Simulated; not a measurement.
**1T-SnF2 monolayer in a perpendicular field**

Wanted: the out-of-plane response of the 1T-SnF2 monolayer. A positive field points along +c.

Main program and level: unnamed code; plane-wave DFT, PBE-D3(BJ), built-in PAW.

## Step 1: Set-up

The cell holds 3 atoms: 2 F and 1 Sn. Its edges and angles: a = 2.659 Å, b = 2.659 Å, c = 35.575 Å, α = 90.0°, β = 90.0°, γ = 120.0°. Vacuum lies along c.

## Step 2: Relaxation

The starting cell is a guess, so the in-plane lattice and the atoms are relaxed first, with the slab cut off from its images along the normal.

Input file input.yaml:

```yaml
crystal:
  lattice:
    - [2.658653, 0.0, 0.0]
    - [-1.3293265, 2.3024610378, 0.0]
    - [0.0, 0.0, 35.5749637281]
  atoms:
    - { symbol: F, position: [0.6666666667, 0.3333333333, 0.4680257759] }
    - { symbol: Sn, position: [0.0, 0.0, 0.5] }
    - { symbol: F, position: [0.3333333333, 0.6666666667, 0.5319742241] }
  periodic: [true, true, false]
kpoints:
  mp_grid: { grid: [12, 12, 1] }
hamiltonian:
  xc: pbe
  dispersion: d3bj
scf:
  occupations: { method: fermi_dirac, width: 0.05 }
  convergence: { dr2_threshold: 1.0e-09 }
relax:
  f_tol: 0.004
  max_steps: 90
  cell: {}
output:
  write_potential: true
  write_density: true
  volumetric_format: npy
```

Run with:

```sh
$ dft run input.yaml --threads 2 --pin off --max-ram 3072MiB --backend cpu --events-out ev --progress --plain --runs-dir out
```

Numbers of over 12 decimals in the logs are rounded to 6 here.

Log:

```text
Warning: relax.cell: scf.convergence.dr2_threshold = 1e-9 eV is looser than the 1.99104382752e-10 eV advised for a relaxation that steers and ends on the stress (1e-10 eV for each atom of the cell: 3, times the square of relax.cell.stress_2d_tol = 0.05 N/m over 12.3 Å (the atoms' height at the walk's start and 5 Å past either face), 4.073e-2 GPa, over a crystal's default 0.05). What an SCF threshold leaves in a stress goes as its square root, and in the free energy as the threshold itself, and one threshold admits the most on a small cell: [figures from the program's tests cut] Set scf.convergence.dr2_threshold to 1.99104382752e-10 eV or tighter. [rest of the remark cut]
Engine: dft, x86_64-unknown-linux-gnu
Pseudopotentials: kind: paw
Pseudopotential: F, paw, valence charge 7, recommended cutoff 420 eV (normal), F.paw
Pseudopotential: Sn, paw, valence charge 14, recommended cutoff 420 eV (normal), Sn.paw
Functional definition: PBE
  parameter kappa = 0.804
  parameter beta = 0.066725
  exchange = pbe_x(kappa = kappa, mu = beta*pi^2/3)
  correlation = pbe_c(beta = beta)
Crystal: 3 atoms, lattice volume = 217.770 Å³
Basis set: ecut = 420 eV, 4349 PW (Γ), exchange–correlation on 36×36×480 points (8 copies of the dense FFT grid, shifted against one another)
Bands: 18, of which v1, the nominal top of the filled ones, is band 14 counted from 1 (13 counted from 0)
Symmetry: 12 space group operations
Space group: P-3m1 (ITA 164), of the structure as read, at distance tolerance 6.0e-5 Å
k-points: 19 of 144
Non-local potential: F, projectors of the file, l = 0: 2, l = 1: 2, l = 2: 1
Non-local potential: Sn, projectors of the file, l = 0: 2, l = 1: 2, l = 2: 2, l = 3: 2
PAW form: soft (Blöchl's): semilocal exchange-correlation on the pseudo side does not see the compensation charge
PAW one-centre angular grid: F, 110 points (default); XC on 64 Gauss nodes
PAW one-centre angular grid: Sn, 590 points (default); XC on 64 Gauss nodes
Initial density: superposition of atomic densities (neutral atoms: chi_scale 0, normalization atom), corrected by the library's trained network
Initial wavefunctions: pseudopotential atomic-orbital guess
Functional: x = pbe(κ = 0.804, μ = 0.219515), c = pbe(β = 0.066725)
SCF iter   1: F=—  HF=-7630.322786 eV  |F-HF|=—  |Δ(HF+E_count)|=         —  Δρ=7.62e-3  dr2=8.50e-1  ethr=1.77e-3  ⟨swp⟩=15.3  Hψ=8536  notcnv=0  defer=6
automatic band count: the SCF goes on with 22 bands, as 18 were too few: the levels above may hold too much charge
preconditioner: auto → LDOS  [insulator: Δε(μ)=0.132 eV  Ē_g=22.632 eV  σ=0.050 eV  W_gap=0.55  n_scr=20 (ndim 8)  ℏωp=13.3 eV  f_vac=0.853  D(μ)=0.89/eV (n_scr^D=8)  ε∞_Penn≈1.3  β→1.0]
SCF iter   2: F=—  HF=-7630.280977 eV  |F-HF|=—  |Δ(HF+E_count)|=   4.18e-2  Δρ=6.66e-3  dr2=6.62e-2  ethr=1.77e-3  ⟨swp⟩=5.9  Hψ=1308  notcnv=0  defer=29
SCF iter   3: F=—  HF=-7630.263902 eV  |F-HF|=—  |Δ(HF+E_count)|=   1.71e-2  Δρ=2.00e-3  dr2=1.64e-2  ethr=2.37e-4  ⟨swp⟩=7.2  Hψ=2014  notcnv=0  defer=42
SCF iter   4: F=—  HF=-7630.258360 eV  |F-HF|=—  |Δ(HF+E_count)|=   5.54e-3  Δρ=3.47e-4  dr2=1.97e-3  ethr=5.84e-5  ⟨swp⟩=6.5  Hψ=1183  notcnv=0  defer=41
SCF iter   5: F=—  HF=-7630.258298 eV  |F-HF|=—  |Δ(HF+E_count)|=   6.16e-5  Δρ=1.05e-4  dr2=3.76e-4  ethr=7.05e-6  ⟨swp⟩=4.2  Hψ=760  notcnv=0  defer=41
SCF iter   6: F=—  HF=-7630.258389 eV  |F-HF|=—  |Δ(HF+E_count)|=   9.07e-5  Δρ=7.52e-5  dr2=2.09e-5  ethr=1.34e-6  ⟨swp⟩=3.8  Hψ=1001  notcnv=0  defer=41
SCF iter   7: F=—  HF=-7630.258294 eV  |F-HF|=—  |Δ(HF+E_count)|=   9.51e-5  Δρ=2.47e-5  dr2=1.29e-6  ethr=7.46e-8  ⟨swp⟩=3.4  Hψ=907  notcnv=0  defer=41
SCF iter   8: F=—  HF=-7630.258329 eV  |F-HF|=—  |Δ(HF+E_count)|=   3.48e-5  Δρ=5.46e-6  dr2=5.92e-7  ethr=4.59e-9  ⟨swp⟩=3.7  Hψ=1081  notcnv=0  defer=41
SCF iter   9: F=—  HF=-7630.258330 eV  |F-HF|=—  |Δ(HF+E_count)|=   9.39e-7  Δρ=1.17e-6  dr2=3.71e-8  ethr=2.11e-9  ⟨swp⟩=2.9  Hψ=605  notcnv=0  defer=41
SCF iter  10: F=-7630.258330 eV  HF=-7630.258330 eV  |F-HF|=1.26e-9  |Δ(HF+E_count)|=   2.14e-7  Δρ=5.81e-7  dr2=4.01e-10  ethr=3.57e-12  ⟨swp⟩=13.7  Hψ=4009  notcnv=0
SCF 1 converged in 10 iterations: F = -7630.258330 eV  dr2 = 4.01e-10
  greatest PAW one-centre occupation: 0.999 electrons in one spin orbital (limit 2), on the Sn atom at site 1 (counted from 0), in its partial waves of l = 2
relax step   1: F+E_penalty+E_count = -7630.25832998 eV  Δ(F+E_penalty+E_count) = +0.000e0 eV  max|allowed force component| = 1.577e1 eV/Å  Δτ_max = 0.0000 Å  P = +94.752 N/m  Ω = 217.770 Å³  fix = [c, alpha, beta]  reactions: c +0.000 N/m  (10 SCF iters, accepted)
Crystal: 3 atoms, lattice volume = 225.193 Å³
Basis set: ecut = 420 eV, 4469 PW (Γ), exchange–correlation on 36×36×480 points (8 copies of the dense FFT grid, shifted against one another)
Bands: 22, of which v1, the nominal top of the filled ones, is band 14 counted from 1 (13 counted from 0)
Initial density: handed on by an earlier stage of this run
Initial wavefunctions: those handed on with the density
iter 1 solved again at ethr=1.64e-3 eV; its pass at ethr=3.10e-3 eV (dr2=4.60e-1 eV) is discarded
SCF iter   1: F=—  HF=-7636.104087 eV  |F-HF|=—  |Δ(HF+E_count)|=         —  Δρ=1.67e-2  dr2=4.63e-1  ethr=1.64e-3  ⟨swp⟩=2.1  Hψ=3608  notcnv=0
preconditioner: auto → LDOS  [insulator: Δε(μ)=0.246 eV  Ē_g=22.585 eV  σ=0.050 eV  W_gap=0.84  n_scr=20 (ndim 8)  ℏωp=13.1 eV  f_vac=0.840  D(μ)=0.46/eV (n_scr^D=6)  ε∞_Penn≈1.3  β→1.0]
SCF iter   2: F=—  HF=-7635.996469 eV  |F-HF|=—  |Δ(HF+E_count)|=   1.08e-1  Δρ=7.18e-3  dr2=9.10e-2  ethr=1.64e-3  ⟨swp⟩=5.7  Hψ=1382  notcnv=0  defer=5
SCF iter   3: F=—  HF=-7635.958181 eV  |F-HF|=—  |Δ(HF+E_count)|=   3.83e-2  Δρ=8.96e-4  dr2=8.36e-4  ethr=3.25e-4  ⟨swp⟩=4.5  Hψ=1182  notcnv=0  defer=39
SCF iter   4: F=—  HF=-7635.958538 eV  |F-HF|=—  |Δ(HF+E_count)|=   3.57e-4  Δρ=4.55e-4  dr2=2.64e-4  ethr=2.99e-6  ⟨swp⟩=3.9  Hψ=1172  notcnv=0  defer=39
SCF iter   5: F=—  HF=-7635.958459 eV  |F-HF|=—  |Δ(HF+E_count)|=   7.93e-5  Δρ=6.05e-5  dr2=4.58e-6  ethr=9.44e-7  ⟨swp⟩=3.6  Hψ=795  notcnv=0  defer=39
SCF iter   6: F=—  HF=-7635.958564 eV  |F-HF|=—  |Δ(HF+E_count)|=   1.05e-4  Δρ=1.16e-5  dr2=2.04e-7  ethr=1.64e-8  ⟨swp⟩=4.0  Hψ=1008  notcnv=0  defer=39
SCF iter   7: F=—  HF=-7635.958593 eV  |F-HF|=—  |Δ(HF+E_count)|=   2.87e-5  Δρ=3.45e-6  dr2=1.41e-8  ethr=7.30e-10  ⟨swp⟩=3.2  Hψ=885  notcnv=0  defer=39
SCF iter   8: F=-7635.958593 eV  HF=-7635.958593 eV  |F-HF|=3.11e-8  |Δ(HF+E_count)|=   1.22e-7  Δρ=4.44e-7  dr2=2.34e-10  ethr=3.57e-12  ⟨swp⟩=15.1  Hψ=3331  notcnv=0
[...]
relax step  18: F+E_penalty+E_count = -7641.74568367 eV  Δ(F+E_penalty+E_count) = -1.418e-1 eV  max|allowed force component| = 3.553e-3 eV/Å  Δτ_max = 0.1058 Å  P = +2.239 N/m  Ω = 418.236 Å³  energy of the carried Pulay correction = -1.657e-2 eV  fix = [c, alpha, beta]  reactions: c +0.000 N/m  (9 SCF iters, accepted)
relax step  19: F+E_penalty+E_count = -7641.78595981 eV  Δ(F+E_penalty+E_count) = -4.028e-2 eV  max|allowed force component| = 2.006e-2 eV/Å  Δτ_max = 0.1011 Å  P = +0.081 N/m  Ω = 448.126 Å³  energy of the carried Pulay correction = -4.273e-2 eV  fix = [c, alpha, beta]  reactions: c +0.000 N/m  (9 SCF iters, accepted)
relax step  20: F+E_penalty+E_count = -7641.78427415 eV  Δ(F+E_penalty+E_count) = +1.686e-3 eV  max|allowed force component| = 6.297e-3 eV/Å  Δτ_max = 0.0118 Å  P = -0.056 N/m  Ω = 450.524 Å³  energy of the carried Pulay correction = -4.478e-2 eV  fix = [c, alpha, beta]  reactions: c -0.000 N/m  (6 SCF iters, accepted)
relax step  21: F+E_penalty+E_count = -7641.78460193 eV  Δ(F+E_penalty+E_count) = -3.278e-4 eV  max|allowed force component| = 2.378e-4 eV/Å  Δτ_max = 0.0005 Å  P = -0.002 N/m  Ω = 450.165 Å³  energy of the carried Pulay correction = -4.447e-2 eV  fix = [c, alpha, beta]  reactions: c -0.000 N/m  (5 SCF iters, accepted)
relax step  22: F+E_penalty+E_count = -7641.85592807 eV  Δ(F+E_penalty+E_count) = -7.133e-2 eV  max|allowed force component| = 4.149e-3 eV/Å  Δτ_max = 0.0000 Å  P = +0.783 N/m  Ω = 450.165 Å³  fix = [c, alpha, beta]  reactions: c +0.000 N/m  stress off target by 7.83e-1 N/m on what of the cell is left free  SCF on the basis re-selected at this cell (its energy is not comparable with the rows above)  (6 SCF iters)
relax step  23: F+E_penalty+E_count = -7641.86153675 eV  Δ(F+E_penalty+E_count) = -5.609e-3 eV  max|allowed force component| = 5.632e-3 eV/Å  Δτ_max = 0.0304 Å  P = +0.299 N/m  Ω = 459.272 Å³  energy of the carried Pulay correction = -3.333e-3 eV  fix = [c, alpha, beta]  reactions: c +0.000 N/m  (7 SCF iters, accepted)
relax step  24: F+E_penalty+E_count = -7641.86044851 eV  Δ(F+E_penalty+E_count) = +1.088e-3 eV  max|allowed force component| = 4.122e-4 eV/Å  Δτ_max = 0.0233 Å  P = -0.026 N/m  Ω = 465.836 Å³  energy of the carried Pulay correction = -6.132e-3 eV  fix = [c, alpha, beta]  reactions: c -0.000 N/m  (7 SCF iters, accepted)
iter 1 solved again at ethr=1.34e-7 eV; its pass at ethr=3.10e-3 eV (dr2=3.77e-5 eV) is discarded
SCF iter   1: F=—  HF=-7641.866819 eV  |F-HF|=—  |Δ(HF+E_count)|=         —  Δρ=1.29e-4  dr2=1.15e-5  ethr=1.34e-7  ⟨swp⟩=5.1  Hψ=4409  notcnv=0
preconditioner: auto → Resta (q_TF=auto, 1.708 Å⁻¹)  ε∞=1.2  [insulator: Δε(μ)=2.415 eV  Ē_g=18.992 eV  σ=0.050 eV  W_gap=1.00  n_scr=18 (ndim 8)  ℏωp=9.1 eV  f_vac=0.860  D(μ)=0.00/eV (n_scr^D=0)  ε∞_Penn≈1.2  vacuum switching on, ρ_ref=2.6e-2 e/Å³]
SCF iter   2: F=—  HF=-7641.866958 eV  |F-HF|=—  |Δ(HF+E_count)|=   1.38e-4  Δρ=5.76e-5  dr2=5.66e-6  ethr=4.11e-8  ⟨swp⟩=2.2  Hψ=698  notcnv=0
SCF iter   3: F=—  HF=-7641.867049 eV  |F-HF|=—  |Δ(HF+E_count)|=   9.14e-5  Δρ=3.49e-5  dr2=1.22e-6  ethr=2.02e-8  ⟨swp⟩=3.2  Hψ=677  notcnv=0
SCF iter   4: F=—  HF=-7641.867132 eV  |F-HF|=—  |Δ(HF+E_count)|=   8.31e-5  Δρ=2.53e-6  dr2=9.20e-9  ethr=4.34e-9  ⟨swp⟩=2.7  Hψ=764  notcnv=0
iter 5 met the thresholds in force, and the SCF goes on: an eigenvalue changes by 6.72 meV, over its tolerance of 1.06 meV (output.eigenvalues, Limitations)
SCF iter   5: F=-7641.867133 eV  HF=-7641.867133 eV  |F-HF|=3.09e-8  |Δ(HF+E_count)|=   1.19e-6  Δρ=2.58e-7  dr2=1.44e-10  ethr=3.57e-12  ⟨swp⟩=20.7  Hψ=3879  notcnv=0
SCF iter   6: F=-7641.867133 eV  HF=-7641.867133 eV  |F-HF|=1.88e-9  |Δ(HF+E_count)|=   2.90e-8  Δρ=7.25e-8  dr2=7.53e-12  ethr=1.00e-12  ⟨swp⟩=8.4  Hψ=2382  notcnv=0
SCF 25 converged in 6 iterations: F = -7641.867133 eV  dr2 = 7.53e-12
relax step  25: F+E_penalty+E_count = -7641.86713338 eV  Δ(F+E_penalty+E_count) = -6.685e-3 eV  max|allowed force component| = 7.389e-4 eV/Å  Δτ_max = 0.0000 Å  P = +0.016 N/m  Ω = 465.836 Å³  fix = [c, alpha, beta]  reactions: c +0.000 N/m  stress off target by 1.64e-2 N/m on what of the cell is left free  SCF on the basis re-selected at this cell (its energy is not comparable with the rows above)  (6 SCF iters)
basis re-selected at this cell: Δ(F+E_penalty+E_count) = -6.685e-3 eV, ΔP = +0.043 N/m vs the last step (what re-selecting the basis moved, of the pressure what is left beyond the Pulay correction that the steps carried, after the strain that the cell walked since its last selection, with what the two solves' SCF thresholds leave and, on support functions, any second-order correction that the steps lacked; it is no m [...]
WARN: The output density's exchange-correlation potential varies sharply where the density is thin. Do not read a vacuum level from v_tot or v_xc, or from such a field of the output density. On a cell that repeats whose density bears no net charge and no dipole along the vacuum's axis use v_es (v_loc + v_h of the components); under efield.dipole_correction with no amplitude use v_es + v_field, which holds any externa [...]
SCF converged after 6 iterations
an eigenvalue changed by more than its tolerance at an iteration that met the thresholds in force, so the SCF went on 1 time: the last check found none over its tolerance
Free energy (F): -7641.867133 eV
Harris-Foulkes:  -7641.867133 eV  (|F-HF|=1.88e-9)
Internal energy: -7641.867133 eV  (E = F + TS)
E sigma→0 (E₀):  -7641.867133 eV
Fermi energy:    -4.893307 eV
--- Per-component energies (eV) ---
  E_band       = -512.672945
  E_kinetic    = 595.430556
  E_local      = -45167.793947  (includes V_loc(G=0)·N_el)
  E_nonlocal   = 113.170530
  E_hartree    = 22361.923703
  E_xc         = -543.163354
  E_vxc        = -300.949043  (∫ρ·V_xc dr)
  E_paw        = -4530.485627  (= ΣΔE_a)
  E_vpaw       = -476.382548  (= ΣTr[D̂ρ^β])
  E_aug_tail   = 0.004076  (compensation charges beyond the density's cutoff)
  E_ewald      = 19529.258425
  E_disp       = -0.211495  (pairwise vdW)
  E_smearing   = -0.000000  (= −TS)
  E_closure    = 0.000000  (closes the sum)
  Σ components = -7641.867133   (vs F -7641.867133, Δ=0.00e0)
--- Forces (eV/Å), atoms counted from 1 ---
  atom   1  F     -0.00000000     0.00000000     0.00073892
  atom   2  Sn     0.00000000     0.00000000     0.00000000
  atom   3  F      0.00000000    -0.00000000    -0.00073892
  max |Σ_I F_I| component: 1.08e-19 eV/Å
--- 2D stress c σ (N/m, compression-positive) ---
        0.016444      -0.000000      -0.000000
       -0.000000       0.016444       0.000000
       -0.000000       0.000000       0.000000
  P = ½ c Tr σ = 0.0164 N/m
--- Band table (eV; the first three rows and the last of 19) ---
  k-point 0: bands = [... 10 lower, -9.6328, -9.6328, -9.0986, -8.1889, -3.7176, -0.3747 (-0.3750°), -0.0671 (-0.0777°), 0.2249, ... 4 higher]
  k-point 1: bands = [... 10 lower, -9.5290, -9.5059, -9.0637, -8.0448, -3.6182, -0.3914 (-0.3915°), 0.0233 (0.0130°), 0.1182 (0.0910°?), ... 4 higher]
  k-point 2: bands = [... 10 lower, -9.4661, -9.4033, -9.0094, -7.6787, -3.3470, -0.7149 (-0.7149°), 0.1636 (0.1622°), 0.2931 (0.2837°), ... 4 higher]
  k-point 18: bands = [... 10 lower, -9.8182, -8.9976, -8.9976, -6.1319, -1.6719, -0.9008, -0.9008, 2.9639 (2.9639°), ... 4 higher]
  ° read free of the cell's end (the report's vacuum.weakly_bound_levels)
  °? not known for the slab's own: over its row's bound_up_to_ev there, or no deeper under its free states than its continued_xc_part_ev in size
--- Relaxed structure (21 steps of the walk, 21 accepted, 4 SCFs on fresh bases) ---
  F+E_penalty+E_count = -7641.86713338 eV   max|allowed force component| = 7.389e-4 eV/Å   (the final SCF, on the basis selected at the relaxed cell)
  cell:  # Å, volume = 465.8358 Å³
    - [3.888471, 0.0, 0]
    - [-1.944236, 3.367515, 0]
    - [0, 0, 35.5749637281]
  atoms:
    - { symbol: F, position: [0.666667, 0.333333, 0.472761] }
    - { symbol: Sn, position: [0, 0, 0.5] }
    - { symbol: F, position: [0.333333, 0.666667, 0.527239] }
```

Wall time 3.9 min (2 threads of AMD EPYC (Zen 3), shared host); peak memory 0.72 GiB; 6.6 min of CPU time.

Relaxation path (22 of 25):

| step | energy less that of the first step (eV) | largest force component (eV/Å) | volume (Å³) |
| --- | --- | --- | --- |
| 1 | 0.0000 | 15.7735 | 217.77 |
| 2 | -5.7003 | 8.4805 | 225.19 |
| 3 | -8.2205 | 2.9446 | 231.43 |
| 4 | -9.2641 | 1.1369 | 254.14 |
| 6 | -9.8497 | 0.1182 | 302.45 |
| 7 | -9.8545 | 0.0319 | 299.48 |
| 8 | -9.8544 | 0.0014 | 299.92 |
| 9* | -10.3802 | 0.0107 | 299.92 |
| 10 | -10.7203 | 0.0293 | 326.02 |
| 11 | -10.9479 | 0.1494 | 352.58 |
| 12 | -11.0514 | 0.1535 | 379.99 |
| 14 | -11.0558 | 0.0134 | 388.61 |
| 15 | -11.0556 | 0.0055 | 388.85 |
| 16 | -11.0556 | 0.0001 | 388.89 |
| 17* | -11.3455 | 0.0014 | 388.89 |
| 18 | -11.4874 | 0.0036 | 418.24 |
| 19 | -11.5276 | 0.0201 | 448.13 |
| 20 | -11.5259 | 0.0063 | 450.52 |
| 22* | -11.5976 | 0.0041 | 450.16 |
| 23 | -11.6032 | 0.0056 | 459.27 |
| 24 | -11.6021 | 0.0004 | 465.84 |
| 25* | -11.6088 | 0.0007 | 465.84 |

Relaxation steps marked * repeat the geometry before them on a plane-wave basis chosen anew for their cell, so energy and pressure can jump there. Other such steps can lie between the rows shown.

The run keeps the 12 symmetry operations that it works with, so distortions that break them were not tested.

| cell as run | before | after | change |
| --- | --- | --- | --- |
| a (Å) | 2.659 | 3.888 | +46.3 % |
| b (Å) | 2.659 | 3.888 | +46.3 % |

The atoms that moved most (Å, along periodic axes as changes of fractional coordinates times the final cell, across vacuum about the mean position):

| atom | dx | dy | dz | length |
| --- | --- | --- | --- | --- |
| F3 | 0.000 | 0.000 | -0.168 | 0.168 |
| F1 | 0.000 | 0.000 | 0.168 | 0.168 |

Final coordinates:

```xyz
3
Lattice="3.8885 0.0000 0.0000 -1.9442 3.3675 0.0000 0.0000 0.0000 35.5750" Properties=species:S:1:pos:R:3
F     1.9442    1.1225   16.8184
Sn    0.0000    0.0000   17.7875
F     0.0000    2.2450   18.7565
```

Numbers from this step:

```yaml
gap_on_the_k_mesh: 2.414 eV
```

The lattice constant a goes from 2.659 to 3.888 Å.

[end of part 1 of 2]

[Logs are printed without paths, hosts, clocks, repeated set-up lines and the standing remarks that a program may print on its own settings, such as how far it seeks lower states.]

[Hosts, paths, dates, database ids (printed as entryN), source tags and the programs' standing remarks are cut or masked in the printed files.]

[Maps of the electrostatic potential energy from the program leave out the sawtooth potential of an applied field or a dipole correction, so their vacuum need not be flat; planar profiles and work functions include it.]
